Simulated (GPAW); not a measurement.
# Screening of a field by 2H-MoSSe monolayer

Wanted: the out-of-plane polarisability of 2H-MoSSe monolayer.

Program: GPAW 26.7.0. Level of theory: GPAW, PAW setups; layer in a repeated cell with vacuum, relaxation of atoms and in-plane cell, in the first sound run; inputs show where later runs differ. Results are calculated unless marked as measured.

### 1. Set-up

The cell holds 3 atoms: 1 Se, 1 Mo and 1 S. Cell: a = 3.250 Å, b = 3.250 Å, c = 21.393 Å, α = 90.0°, β = 90.0°, γ = 120.0°. Vacuum lies along c.

### 2. Relaxing the atoms

The atoms are relaxed first, since the surface dipole, and with it the work function, follows the positions of the outer layers.

Contents of run.py:

```python
import json
import numpy as np
from ase import Atoms
from ase.filters import FrechetCellFilter
from ase.optimize import BFGS
from gpaw import GPAW, PW

slab = Atoms(
    ['Se', 'Mo', 'S'],
    positions=[
        [-0.00000, 1.87639, 9.00000],
        [0.00000, 0.00000, 10.80843],
        [-0.00000, 1.87639, 12.39307]],
    cell=[[3.25, 0.0, 0.0], [-1.625, 2.81458, 0.0], [0.0, 0.0, 21.3931]],
    pbc=[True, True, True])

slab.calc = GPAW(mode=PW(600), xc='PBE', kpts={'size': (12, 12, 1), 'gamma': True},
                 occupations={'name': 'fermi-dirac', 'width': 0.05}, nbands='160%',
                 convergence={'density': 1e-05}, maxiter=200,
                 symmetry={'tolerance': 1e-3}, txt='slab.txt')
result = {}
# The in-plane cell is free; stress needs a cell that repeats along all three vectors
path = []
opt = BFGS(FrechetCellFilter(slab, mask=[1, 1, 0, 0, 0, 1]), maxstep=0.2)
opt.attach(lambda: path.append((slab.get_potential_energy(), slab.positions.tolist(), slab.get_forces().tolist())))
result['relaxed'] = bool(opt.run(fmax=0.02, steps=45))
result['path'] = path
result['cell'] = slab.cell.tolist()
print('in-plane lattice', slab.cell.cellpar().round(4)[[0, 1, 5]])
energy = slab.get_potential_energy()
fermi = slab.calc.get_fermi_level()
v = slab.calc.get_electrostatic_potential().mean((0, 1)) - fermi
n = slab.calc.get_pseudo_density().mean((0, 1))
L = slab.cell[2, 2]
z = np.arange(len(v)) * L / len(v)
low, high = slab.positions[:, 2].min(), slab.positions[:, 2].max()
below, above = np.interp([low - 6.8, high + 6.8], z, v)
slopes = [np.interp(x, z, np.gradient(v, z)) for x in (low - 6.8, high + 6.8)]
eps = np.array([[slab.calc.get_eigenvalues(k, s) for k in range(len(slab.calc.get_ibz_k_points()))]
                for s in range(slab.calc.get_number_of_spins())]) - fermi
top, bottom = eps[eps < 0].max(), eps[eps > 0].min()
dipole = slab.get_dipole_moment()[2]
print(f'energy {energy:.4f} eV, Fermi level {fermi:.4f} eV, dipole {dipole:.5f} e A')
print(f'potential 6.8 A off the faces, from the Fermi level: lower {below:.4f} eV, upper {above:.4f} eV')
print(f'slope of the potential there: lower {slopes[0]:.5f}, upper {slopes[1]:.5f} eV/A')
print(f'nearest levels on the mesh: {top:.4f} and {bottom:.4f} eV')
print('magnetic moment', round(slab.get_magnetic_moment(), 3))
result.update(energy=energy, fermi=fermi, dipole=dipole, below=below, above=above, slopes=slopes, edges=[top, bottom],
              z=z.tolist(), v=v.tolist(), n=n.tolist(), positions=slab.positions.tolist(),
              forces=slab.get_forces(apply_constraint=False).tolist(), moments=slab.get_magnetic_moments().tolist())
json.dump(result, open('result.json', 'w'))
```

Started as:

```
$ OMP_NUM_THREADS=1 OPENBLAS_NUM_THREADS=1 python run.py
```

Output:

```text
Step          Energy          fmax
BFGS:    0      -21.080483        1.417399
BFGS:    1      -21.124888        1.073108
BFGS:    2      -21.178900        0.272143
BFGS:    3      -21.181573        0.153515
BFGS:    4      -21.183053        0.115865
BFGS:    5      -21.184834        0.135967
BFGS:    6      -21.185564        0.108325
BFGS:    7      -21.185860        0.032620
BFGS:    8      -21.185883        0.004737
in-plane lattice [  3.2506   3.2506 120.    ]
energy -21.1859 eV, Fermi level -0.9646 eV, dipole -0.05083 e A
potential 6.8 A off the faces, from the Fermi level: lower 4.7504 eV, upper 4.9650 eV
slope of the potential there: lower -0.04707, upper -0.04705 eV/A
nearest levels on the mesh: -0.7972 and 0.7488 eV
magnetic moment 0.0
```

The job ended after 6.3 min (1 thread of Arm Neoverse V1, shared host; peak memory 0.39 GiB).

This step gave:

- dipole along the normal: -0.05083 e·Å
- levels nearest the Fermi level on the mesh: -0.7972, 0.7488 eV from the Fermi level

Electrostatic potential energy of an electron (without an applied field's), less the Fermi level, planar mean against z:

```
z (Å)  electrostatic potential energy of an electron (without an applied field's), less the Fermi level, planar mean (eV)
    0                                                                                                                4.86
    1                                                                                                                4.81
    2                                                                                                                4.76
    3                                                                                                                4.72
    4                                                                                                                4.67
    5                                                                                                                4.62
    6                                                                                                                4.57
    7                                                                                                                4.42
    8                                                                                                                2.33
    9                                                                                                               -20.9
   10                                                                                                               -5.87
   11                                                                                                               -19.2
   12                                                                                                               -11.7
   13                                                                                                              -0.451
   14                                                                                                                4.95
   15                                                                                                                5.15
   16                                                                                                                5.11
   17                                                                                                                5.06
   18                                                                                                                5.02
   19                                                                                                                4.97
   20                                                                                                                4.92
   21                                                                                                                4.88
```

Pseudo valence density, planar mean against z:

z (Å), pseudo valence density, planar mean (e/Å³) and a bar:
```
      5.5       0.00 
      6.0       0.00 
      6.5       0.00 
      7.0       0.01 
      7.5       0.02 #
      8.0       0.11 ###
      8.5       0.33 ########
      9.0       0.25 ######
      9.5       0.46 ###########
     10.0       0.44 ###########
     10.5       1.06 #########################
     11.0       1.26 ##############################
     11.5       0.51 ############
     12.0       0.49 ############
     12.5       0.39 #########
     13.0       0.26 ######
     13.5       0.07 ##
     14.0       0.01 
     14.5       0.00 
     15.0       0.00 
     15.5       0.00
```

The relaxation lowered the energy of the cell by 0.105 eV (energies extrapolated to zero smearing; the optimiser's log prints free energies). The largest force left on a free atom is 0.0047 eV/Å.

### 3. The slab's potential

With the geometry fixed, the planar mean of the potential gives the vacuum level on each side.

This step: GPAW, PAW setups; slab in vacuum (GPAW 26.7.0).

The cell differs from the one that the last finished run ended in (c 21.393 → 21.233 Å).

run.py, as its differences from that of step 2:

```diff
@@ -3,4 +3,2 @@
 from ase import Atoms
-from ase.filters import FrechetCellFilter
-from ase.optimize import BFGS
 from gpaw import GPAW, PW
@@ -10,21 +8,14 @@
     positions=[
-        [-0.00000, 1.87639, 9.00000],
-        [0.00000, 0.00000, 10.80843],
-        [-0.00000, 1.87639, 12.39307]],
-    cell=[[3.25, 0.0, 0.0], [-1.625, 2.81458, 0.0], [0.0, 0.0, 21.3931]],
-    pbc=[True, True, True])
+        [-0.00000, 1.87672, 9.00000],
+        [-0.00000, 0.00000, 10.70435],
+        [-0.00000, 1.87672, 12.23266]],
+    cell=[[3.25058, -0.0, 0.0], [-1.62529, 2.81508, 0.0], [0.0, 0.0, 21.2327]],
+    pbc=[True, True, False])
 
-slab.calc = GPAW(mode=PW(600), xc='PBE', kpts={'size': (12, 12, 1), 'gamma': True},
+slab.calc = GPAW(mode=PW(400), xc='PBE', kpts={'size': (12, 12, 1), 'gamma': True},
                  occupations={'name': 'fermi-dirac', 'width': 0.05}, nbands='160%',
                  convergence={'density': 1e-05}, maxiter=200,
+                 poissonsolver={'dipolelayer': 'xy'},
                  symmetry={'tolerance': 1e-3}, txt='slab.txt')
 result = {}
-# The in-plane cell is free; stress needs a cell that repeats along all three vectors
-path = []
-opt = BFGS(FrechetCellFilter(slab, mask=[1, 1, 0, 0, 0, 1]), maxstep=0.2)
-opt.attach(lambda: path.append((slab.get_potential_energy(), slab.positions.tolist(), slab.get_forces().tolist())))
-result['relaxed'] = bool(opt.run(fmax=0.02, steps=45))
-result['path'] = path
-result['cell'] = slab.cell.tolist()
-print('in-plane lattice', slab.cell.cellpar().round(4)[[0, 1, 5]])
 energy = slab.get_potential_energy()
```

Output:

```text
energy -21.1381 eV, Fermi level -0.9367 eV, dipole -0.03815 e A
potential 6.8 A off the faces, from the Fermi level: lower 4.4825 eV, upper 5.2390 eV
slope of the potential there: lower -0.00002, upper 0.00003 eV/A
nearest levels on the mesh: -0.7952 and 0.7475 eV
magnetic moment 0.0
```

Wall time 25 s (1 thread); peak memory 0.2 GiB.

Numbers from this step:

```
dipole along the normal                    : -0.03815 e·Å
levels nearest the Fermi level on the mesh : -0.7952, 0.7475 eV from the Fermi level
upper work function                        : 5.239 eV
lower work function                        : 4.483 eV
upper ionisation energy                    : 6.034 eV
```

The electrostatic potential energy of an electron (without an applied field's), less the Fermi level, planar mean by z:

```
z (Å)  electrostatic potential energy of an electron (without an applied field's), less the Fermi level, planar mean (eV)
  0.0                                                                                                                4.86
  0.5                                                                                                                4.48
  1.0                                                                                                                4.48
  1.5                                                                                                                4.48
  2.0                                                                                                                4.48
  2.5                                                                                                                4.48
  3.0                                                                                                                4.48
  3.5                                                                                                                4.48
  4.0                                                                                                                4.48
  4.5                                                                                                                4.48
  5.0                                                                                                                4.48
  5.5                                                                                                                4.48
  6.0                                                                                                                4.47
  6.5                                                                                                                4.45
  7.0                                                                                                                4.34
  7.5                                                                                                                3.85
  8.0                                                                                                                1.67
  8.5                                                                                                               -7.24
  9.0                                                                                                               -21.8
  9.5                                                                                                               -9.06
 10.0                                                                                                               -6.93
 10.5                                                                                                               -19.3
 11.0                                                                                                               -16.9
 11.5                                                                                                               -6.56
 12.0                                                                                                               -14.3
 12.5                                                                                                               -11.9
 13.0                                                                                                               0.899
 13.5                                                                                                                4.32
 14.0                                                                                                                5.05
 14.5                                                                                                                5.20
 15.0                                                                                                                5.23
 15.5                                                                                                                5.24
 16.0                                                                                                                5.24
 16.5                                                                                                                5.24
 17.0                                                                                                                5.24
 17.5                                                                                                                5.24
 18.0                                                                                                                5.24
 18.5                                                                                                                5.24
 19.0                                                                                                                5.24
 19.5                                                                                                                5.24
 20.0                                                                                                                5.24
 20.5                                                                                                                5.24
 21.0                                                                                                                5.10
```

Table of pseudo valence density, planar mean by z:

z (Å), pseudo valence density, planar mean (e/Å³) and a bar:
```
      5.5       0.00 
      6.0       0.00 
      6.5       0.00 
      7.0       0.01 
      7.5       0.03 #
      8.0       0.13 ###
      8.5       0.36 #########
      9.0       0.26 ######
      9.5       0.47 ###########
     10.0       0.47 ###########
     10.5       1.24 ##############################
     11.0       1.06 ##########################
     11.5       0.49 ############
     12.0       0.46 ###########
     12.5       0.39 #########
     13.0       0.21 #####
     13.5       0.05 #
     14.0       0.01 
     14.5       0.00 
     15.0       0.00 
     15.5       0.00
```

The layer is gapped, so the Fermi level lies somewhere inside the gap, set by smearing and numerics, and these work functions are no property of the material; the band edges below the vacuum level are. The potential is flat to 3.2e-5 eV/Å where it is read, so the vacuum is wide enough.

### 4. Field on

A uniform field along the normal polarises the slab; the atoms stay fixed, so this is the electronic response alone.

run.py, as its differences from that of step 3:

```diff
@@ -4,2 +4,3 @@
 from gpaw import GPAW, PW
+from gpaw.external import ConstantElectricField
 
@@ -18,2 +19,3 @@
                  poissonsolver={'dipolelayer': 'xy'},
+                 external=ConstantElectricField(-0.2, [0, 0, 1]),
                  symmetry={'tolerance': 1e-3}, txt='slab.txt')
```

Output:

```text
energy -21.1512 eV, Fermi level -0.9311 eV, dipole -0.09219 e A
potential 6.8 A off the faces, from the Fermi level: lower 3.9404 eV, upper 5.7634 eV
slope of the potential there: lower -0.00002, upper 0.00003 eV/A
nearest levels on the mesh: -0.7998 and 0.7519 eV
magnetic moment 0.0
```

It took 83 s on 1 thread; peak memory 0.34 GiB.

This step gave:

```
dipole along the normal                                         : -0.09219 e·Å
levels nearest the Fermi level on the mesh                      : -0.7998, 0.7519 eV from the Fermi level
potential below the slab, the applied field's own ramp left out : 3.940 eV from the Fermi level
potential above the slab, the applied field's own ramp left out : 5.763 eV from the Fermi level
```

Electrostatic potential energy of an electron (without an applied field's), less the Fermi level, planar mean against z:

z (Å), electrostatic potential energy of an electron (without an applied field's), less the Fermi level, planar mean (eV) and a bar from the least value:
```
      0.0        4.9 #############################
      0.5        3.9 ############################
      1.0        3.9 ############################
      1.5        3.9 ############################
      2.0        3.9 ############################
      2.5        3.9 ############################
      3.0        3.9 ############################
      3.5        3.9 ############################
      4.0        3.9 ############################
      4.5        3.9 ############################
      5.0        3.9 ############################
      5.5        3.9 ############################
      6.0        3.9 ############################
      6.5        3.9 ############################
      7.0        3.8 ############################
      7.5        3.3 ###########################
      8.0        1.2 #########################
      8.5       -7.6 ################
      9.0      -22.1 
      9.5       -9.3 ##############
     10.0       -7.0 ################
     10.5      -19.4 ###
     11.0      -16.9 ######
     11.5       -6.4 #################
     12.0      -14.0 #########
     12.5      -11.5 ###########
     13.0        1.3 #########################
     13.5        4.8 #############################
     14.0        5.6 ##############################
     14.5        5.7 ##############################
     15.0        5.8 ##############################
     15.5        5.8 ##############################
     16.0        5.8 ##############################
     16.5        5.8 ##############################
     17.0        5.8 ##############################
     17.5        5.8 ##############################
     18.0        5.8 ##############################
     18.5        5.8 ##############################
     19.0        5.8 ##############################
     19.5        5.8 ##############################
     20.0        5.8 ##############################
     20.5        5.8 ##############################
     21.0        5.4 ##############################
```

The dipole is now -0.0922 e Å, against -0.038 in the run without a field.

[end of part 1 of 2]

[Logs are printed without paths, hosts, clocks, repeated set-up lines and the standing remarks that a program may print on its own settings, such as how far it seeks lower states.]

[Hosts, paths, dates, database ids (printed as entryN), source tags and the programs' standing remarks are cut or masked in the printed files.]
